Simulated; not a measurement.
# SrBe (built on the sites of a database entry of SrMg): phonon inputs changed, part 2 of 2

Aim: a phonon run on SrBe (built on the sites of a database entry of SrMg) at the usual settings, then tests of other inputs against it.

DFT PBEsol, scalar-relativistic, plane waves, norm-conserving pseudopotentials.

So far, highest frequency on the path or at a solved wavevector (cm⁻¹): step 3 (the dispersion) 309.

The structure was built from a prototype and need not be the compound's stable phase.

## (5) Test: a typed displacement of 0.01 Å

The change under test: a typed displacement of 0.01 Å. A short step drowns in force noise and a long one picks up anharmonic terms. Against the base run the input also has finite displacements, to which this key belongs, in place of linear response, in a 2×2×2 supercell.

File input.yaml:

```yaml
crystal:
  lattice:
    - [3.6989351548, 0.0, 0.0]
    - [0.0, 3.6989351548, 0.0]
    - [0.0, 0.0, 3.6989351548]
  atoms:
    - { symbol: Sr, position: [0.5, 0.5, 0.5] }
    - { symbol: Be, position: [0.0, 0.0, 0.0] }
kpoints:
  mp_grid: { grid: [12, 12, 12] }
hamiltonian:
  xc: pbesol
  pseudopotentials: { kind: nc }
scf:
  occupations: { method: methfessel_paxton, width: 0.15 }
output:
  eigenvalues: true
phonons:
  method: fd
  supercell: [2, 2, 2]
  temperatures: { t_max: 1000, t_step: 50 }
  qpath:
    path:
      - [[0.0, 0.0, 0.0], [0.0, 0.5, 0.0], [0.5, 0.5, 0.0], [0.0, 0.0, 0.0], [0.5, 0.5, 0.5], [0.0, 0.5, 0.0]]
      - [[0.5, 0.5, 0.5], [0.5, 0.5, 0.0]]
    npoints: 10
  amplitude: 0.01
```

Launch:

```sh
$ dft run input.yaml --threads 4 --pin off --max-ram 7168MiB --backend cpu --events-out ev --progress --plain --runs-dir out
```

Numbers of over 12 decimals in the logs are rounded to 6 here.

Log:

```text
[...]
Crystal: 16 atoms, lattice volume = 404.874 Å³
Basis set: ecut = 1197.300995 eV, 38089 PW (Γ), exchange–correlation on 180×180×180 points (8 copies of the dense FFT grid, shifted against one another)
Bands: 72, of which v1, the nominal top of the filled ones, is band 56 counted from 1 (55 counted from 0)
Symmetry: 384 space group operations
k-points: 20 of 216
[...]
SCF iter   1: F=—  HF=-10458.614163 eV  |F-HF|=—  |Δ(HF+E_count)|=         —  Δρ=7.76e-8  dr2=1.33e-11  ethr=8.93e-12  ⟨swp⟩=3.0  Hψ=3692  notcnv=0
[...]
SCF iter   2: F=-10458.614163 eV  HF=-10458.614163 eV  |F-HF|=0.00e0  |Δ(HF+E_count)|=  3.64e-12  S|Δr|=    0.00e0  Δρ=3.98e-8  dr2=3.58e-12  ethr=1.00e-12  ⟨swp⟩=3.1  Hψ=3599  notcnv=0
SCF 1 converged in 2 iterations: F = -10458.614163 eV  dr2 = 3.58e-12
Crystal: 2 atoms, lattice volume = 50.609 Å³
Basis set: ecut = 1197.300995 eV, 4729 PW (Γ), exchange–correlation on 90×90×90 points (8 copies of the dense FFT grid, shifted against one another)
Bands: 11, of which v1, the nominal top of the filled ones, is band 7 counted from 1 (6 counted from 0)
Symmetry: 48 space group operations
k-points: 84 of 1728
[...]
SCF iter   2: F=-1307.326770 eV  HF=-1307.326770 eV  |F-HF|=4.55e-13  |Δ(HF+E_count)|=   1.45e-5  S|Δr|=    0.00e0  Δρ=3.69e-7  dr2=4.04e-11  ethr=1.00e-12  ⟨swp⟩=7.9  Hψ=5146  notcnv=0
SCF 2 converged in 2 iterations: F = -1307.326770 eV  dr2 = 4.04e-11
[...]
Symmetry: 6 space group operations
k-points: 32 of 216 (time reversal used)
[...]
SCF iter   6: F=-10458.614074 eV  HF=-10458.614074 eV  |F-HF|=2.55e-11  |Δ(HF+E_count)|=  8.55e-11  S|Δr|=    0.00e0  Δρ=1.10e-7  dr2=6.39e-11  ethr=1.00e-12  ⟨swp⟩=5.0  Hψ=10790  notcnv=0
SCF 3 converged in 6 iterations: F = -10458.614074 eV  dr2 = 6.39e-11
[...]
SCF iter   7: F=-10458.613970 eV  HF=-10458.613970 eV  |F-HF|=3.64e-11  |Δ(HF+E_count)|=  5.82e-11  S|Δr|=    0.00e0  Δρ=9.59e-8  dr2=6.25e-11  ethr=1.00e-12  ⟨swp⟩=6.7  Hψ=9854  notcnv=0
SCF 4 converged in 7 iterations: F = -10458.613970 eV  dr2 = 6.25e-11
SCF converged after 2 iterations
[...]
Free energy (F): -10458.614163 eV
[...]
Internal energy: -10458.638425 eV  (E = F + TS)
E sigma→0 (E₀):  -10458.620228 eV
Entropy (-TS):   0.024262 eV (1.516 meV/atom)
Fermi energy:    6.591654 eV
[...]
--- Band table (eV; the first three rows and the last of 20) ---
  k-point 0: bands = [... 52 lower, 5.4970, 6.7585, 6.7585, 6.7585, 6.7585, 6.7585, 6.7585, 6.9106, ... 12 higher]
  k-point 1: bands = [... 52 lower, 5.5663, 6.3778, 6.3778, 6.6516, 6.6516, 6.8465, 6.8465, 7.2658, ... 12 higher]
  k-point 2: bands = [... 52 lower, 5.7636, 5.7636, 5.7677, 6.3825, 6.3825, 7.1082, 7.1082, 7.2977, ... 12 higher]
  k-point 19: bands = [... 52 lower, 6.9476, 6.9476, 6.9476, 6.9476, 6.9476, 6.9476, 6.9476, 6.9476, ... 12 higher]
--- Phonons: 2 displaced members + reference (amplitude 0.01 Å, Σ member SCF iterations 13) ---
  symmetry images taken by strict's conditions (phonons.symmetry_images: auto; settled by no image being taken that strict refuses)
  ASR residual: 1.194e-4 → 0.000e0 eV/Å²; symmetrization residual: 2.209e-5 eV/Å²
  largest component of a force at the reference: 9.9e-28 eV/Å
  ASR residual per site (eV/Å²): 2.18e-5 1.19e-4
  Γ frequencies (cm⁻¹): 0.00 0.00 0.00 294.63 294.63 294.63
[...]
```

It took 2.5 min on 4 threads of Arm Neoverse V2, shared host; peak memory 5.1 GiB.

Numbers from this step:

- atoms in the supercell: 16
- sum-rule residual before enforcement: 1.19e-4 eV/Å²
- mean frequency: 160.9 cm⁻¹
- Debye temperature (second moment): 335 K
- logarithmic mean frequency: 139.6 cm⁻¹
- zero-point energy per atom: 29.92 meV
- heat capacity at 300 K: 23.48 J/(mol atoms K)
- vibrational entropy at 300 K: 35.71 J/(mol atoms K)

Patterns of degenerate modes are one choice out of their space. Modes at Γ, with each element's share of the kinetic energy:

```csv
mode,frequency (cm⁻¹),symmetry,Sr %,Be %
1,0.0,acoustic,91,9
2,0.0,acoustic,91,9
3,0.0,acoustic,91,9
4,294.6,T1u,9,91
5,294.6,T1u,9,91
6,294.6,T1u,9,91
```

With finite displacements and a typed displacement of 0.01 Å in place of linear response, the modes at Γ move by less than 0.1 cm⁻¹.

## (6) Test: response accuracy low

The change under test: response accuracy low. The key sets when the response loops end. Against the base run the input also has a 2×2×2 q mesh.

Edit input.yaml of step 5 so:

```diff
@@ -18,4 +18,4 @@
 phonons:
-  method: fd
-  supercell: [2, 2, 2]
+  method: dfpt
+  qmesh: [2, 2, 2]
   temperatures: { t_max: 1000, t_step: 50 }
@@ -26,2 +26,2 @@
     npoints: 10
-  amplitude: 0.01
+  response_accuracy: low
```

Log:

```text
[...]
Crystal: 2 atoms, lattice volume = 50.609 Å³
Basis set: ecut = 1197.300995 eV, 4729 PW (Γ), exchange–correlation on 90×90×90 points (8 copies of the dense FFT grid, shifted against one another)
Bands: 11, of which v1, the nominal top of the filled ones, is band 7 counted from 1 (6 counted from 0)
Symmetry: 48 space group operations
k-points: 84 of 1728
[...]
SCF iter   1: F=—  HF=-1307.338768 eV  |F-HF|=—  |Δ(HF+E_count)|=         —  Δρ=1.90e-2  dr2=6.58e-2  ethr=3.10e-3  ⟨swp⟩=5.7  Hψ=7000  notcnv=0
[...]
SCF iter   8: F=-1307.326770 eV  HF=-1307.326770 eV  |F-HF|=3.18e-12  |Δ(HF+E_count)|=  1.48e-11  S|Δr|=    0.00e0  Δρ=1.29e-7  dr2=5.64e-12  ethr=1.00e-12  ⟨swp⟩=7.0  Hψ=6216  notcnv=0
SCF 1 converged in 8 iterations: F = -1307.326770 eV  dr2 = 5.64e-12
[...]
SCF iter   4: F=-1307.326770 eV  HF=-1307.326770 eV  |F-HF|=6.82e-13  |Δ(HF+E_count)|=  4.09e-12  S|Δr|=    0.00e0  Δρ=7.08e-8  dr2=1.43e-12  ethr=1.00e-12  ⟨swp⟩=4.5  Hψ=3370  notcnv=0
SCF 2 converged in 4 iterations: F = -1307.326770 eV  dr2 = 1.43e-12
[...]
SCF converged after 8 iterations
[...]
Free energy (F): -1307.326770 eV
[...]
Internal energy: -1307.329803 eV  (E = F + TS)
E sigma→0 (E₀):  -1307.327529 eV
Entropy (-TS):   0.003033 eV (1.516 meV/atom)
Fermi energy:    6.591654 eV
[...]
--- Band table (eV; the first three rows and the last of 84) ---
  k-point 0: bands = [... 3 lower, -10.3492, -10.3492, 1.3477, 7.8777, 7.8777, 10.1119, 10.1119, 10.1119]
  k-point 1: bands = [... 3 lower, -10.3461, -10.3461, 1.4416, 7.7428, 7.9269, 9.9881, 9.9881, 10.1638]
  k-point 2: bands = [... 3 lower, -10.3376, -10.3376, 1.7139, 7.2977, 8.0690, 9.6885, 9.6885, 10.4623]
  k-point 83: bands = [... 3 lower, -10.6710, -10.6710, 5.4970, 5.4970, 5.4970, 6.9106, 12.4133, 12.4133]
[...]
ASR residual: 2.854e-4 → 0.000e0 eV/Å²; symmetrization residual: 2.596e-5 eV/Å²
  ASR residual per site (eV/Å²): 2.85e-4 3.46e-5
  Γ frequencies (cm⁻¹): 0.00 0.00 0.00 294.62 294.62 294.62
--- Phonons (arbitrary-q DFPT): 4 irreducible q on the 2×2×2 mesh ---
[...]
interpolated dispersion: 62 rows × 6 modes
[...]
```

Run time: 84 s. Hardware: 4 threads; peak memory 1.9 GiB.

Numbers from this step:

```yaml
sum_rule_residual_before_enforcement: 2.85e-4 eV/Å²
zero_point_energy_per_atom: 29.91 meV
```

Frequencies (cm⁻¹) solved at each irreducible wavevector; negative means imaginary. Frequencies by wavevector, by row:

```csv
q in reciprocal lattice units,star,mode 1,mode 2,mode 3,mode 4,mode 5,mode 6
0 0 0,1,0,0,0,294.6,294.6,294.6
0 0 -0.5,3,91.8,91.8,128.5,167.4,296.7,296.7
0 -0.5 -0.5,3,32.9,32.9,80.8,171,171,308.6
-0.5 -0.5 -0.5,1,128,128,128,134.8,134.8,134.8
```

Patterns of degenerate modes are one choice out of their space. The modes at Γ (shares of kinetic energy by element, %):

```csv
mode,frequency (cm⁻¹),symmetry,Sr %,Be %
1,0.0,acoustic,91,9
2,0.0,acoustic,91,9
3,0.0,acoustic,91,9
4,294.6,T1u,9,91
5,294.6,T1u,9,91
6,294.6,T1u,9,91
```

With response accuracy low the modes at Γ move by less than 0.1 cm⁻¹.

## (7) Outcome

```
highest optical mode at the zone centre (no LO-TO term), base                           : 295 cm⁻¹
lowest optical zone-centre mode, base                                                   : 295 cm⁻¹
highest optical mode at the zone centre (no LO-TO term), a typed displacement of 0.01 Å : 295 cm⁻¹
lowest optical zone-centre mode, a typed displacement of 0.01 Å                         : 295 cm⁻¹
highest optical mode at the zone centre (no LO-TO term), response accuracy low          : 295 cm⁻¹
lowest optical zone-centre mode, response accuracy low                                  : 295 cm⁻¹
```

What this shows: With a key typed from memory the run was refused at the start: a misspelt key. With finite displacements and a typed displacement of 0.01 Å in place of linear response, the modes at Γ move by less than 0.1 cm⁻¹. With response accuracy low the modes at Γ move by less than 0.1 cm⁻¹. With no gap, or one that is small against the smearing, the frequencies hang on the k mesh and the smearing, most of all near Kohn anomalies. The starting cell was built on a prototype and not taken from a measurement, so the phase need not exist. These are harmonic frequencies at zero temperature: anharmonic shifts, linewidths and thermal expansion are left out.

[Logs are printed without paths, hosts, clocks, repeated set-up lines and the standing remarks that a program may print on its own settings, such as how far it seeks lower states.]

[Hosts, paths, dates, database ids (printed as entryN), source tags and the programs' standing remarks are cut or masked in the printed files.]
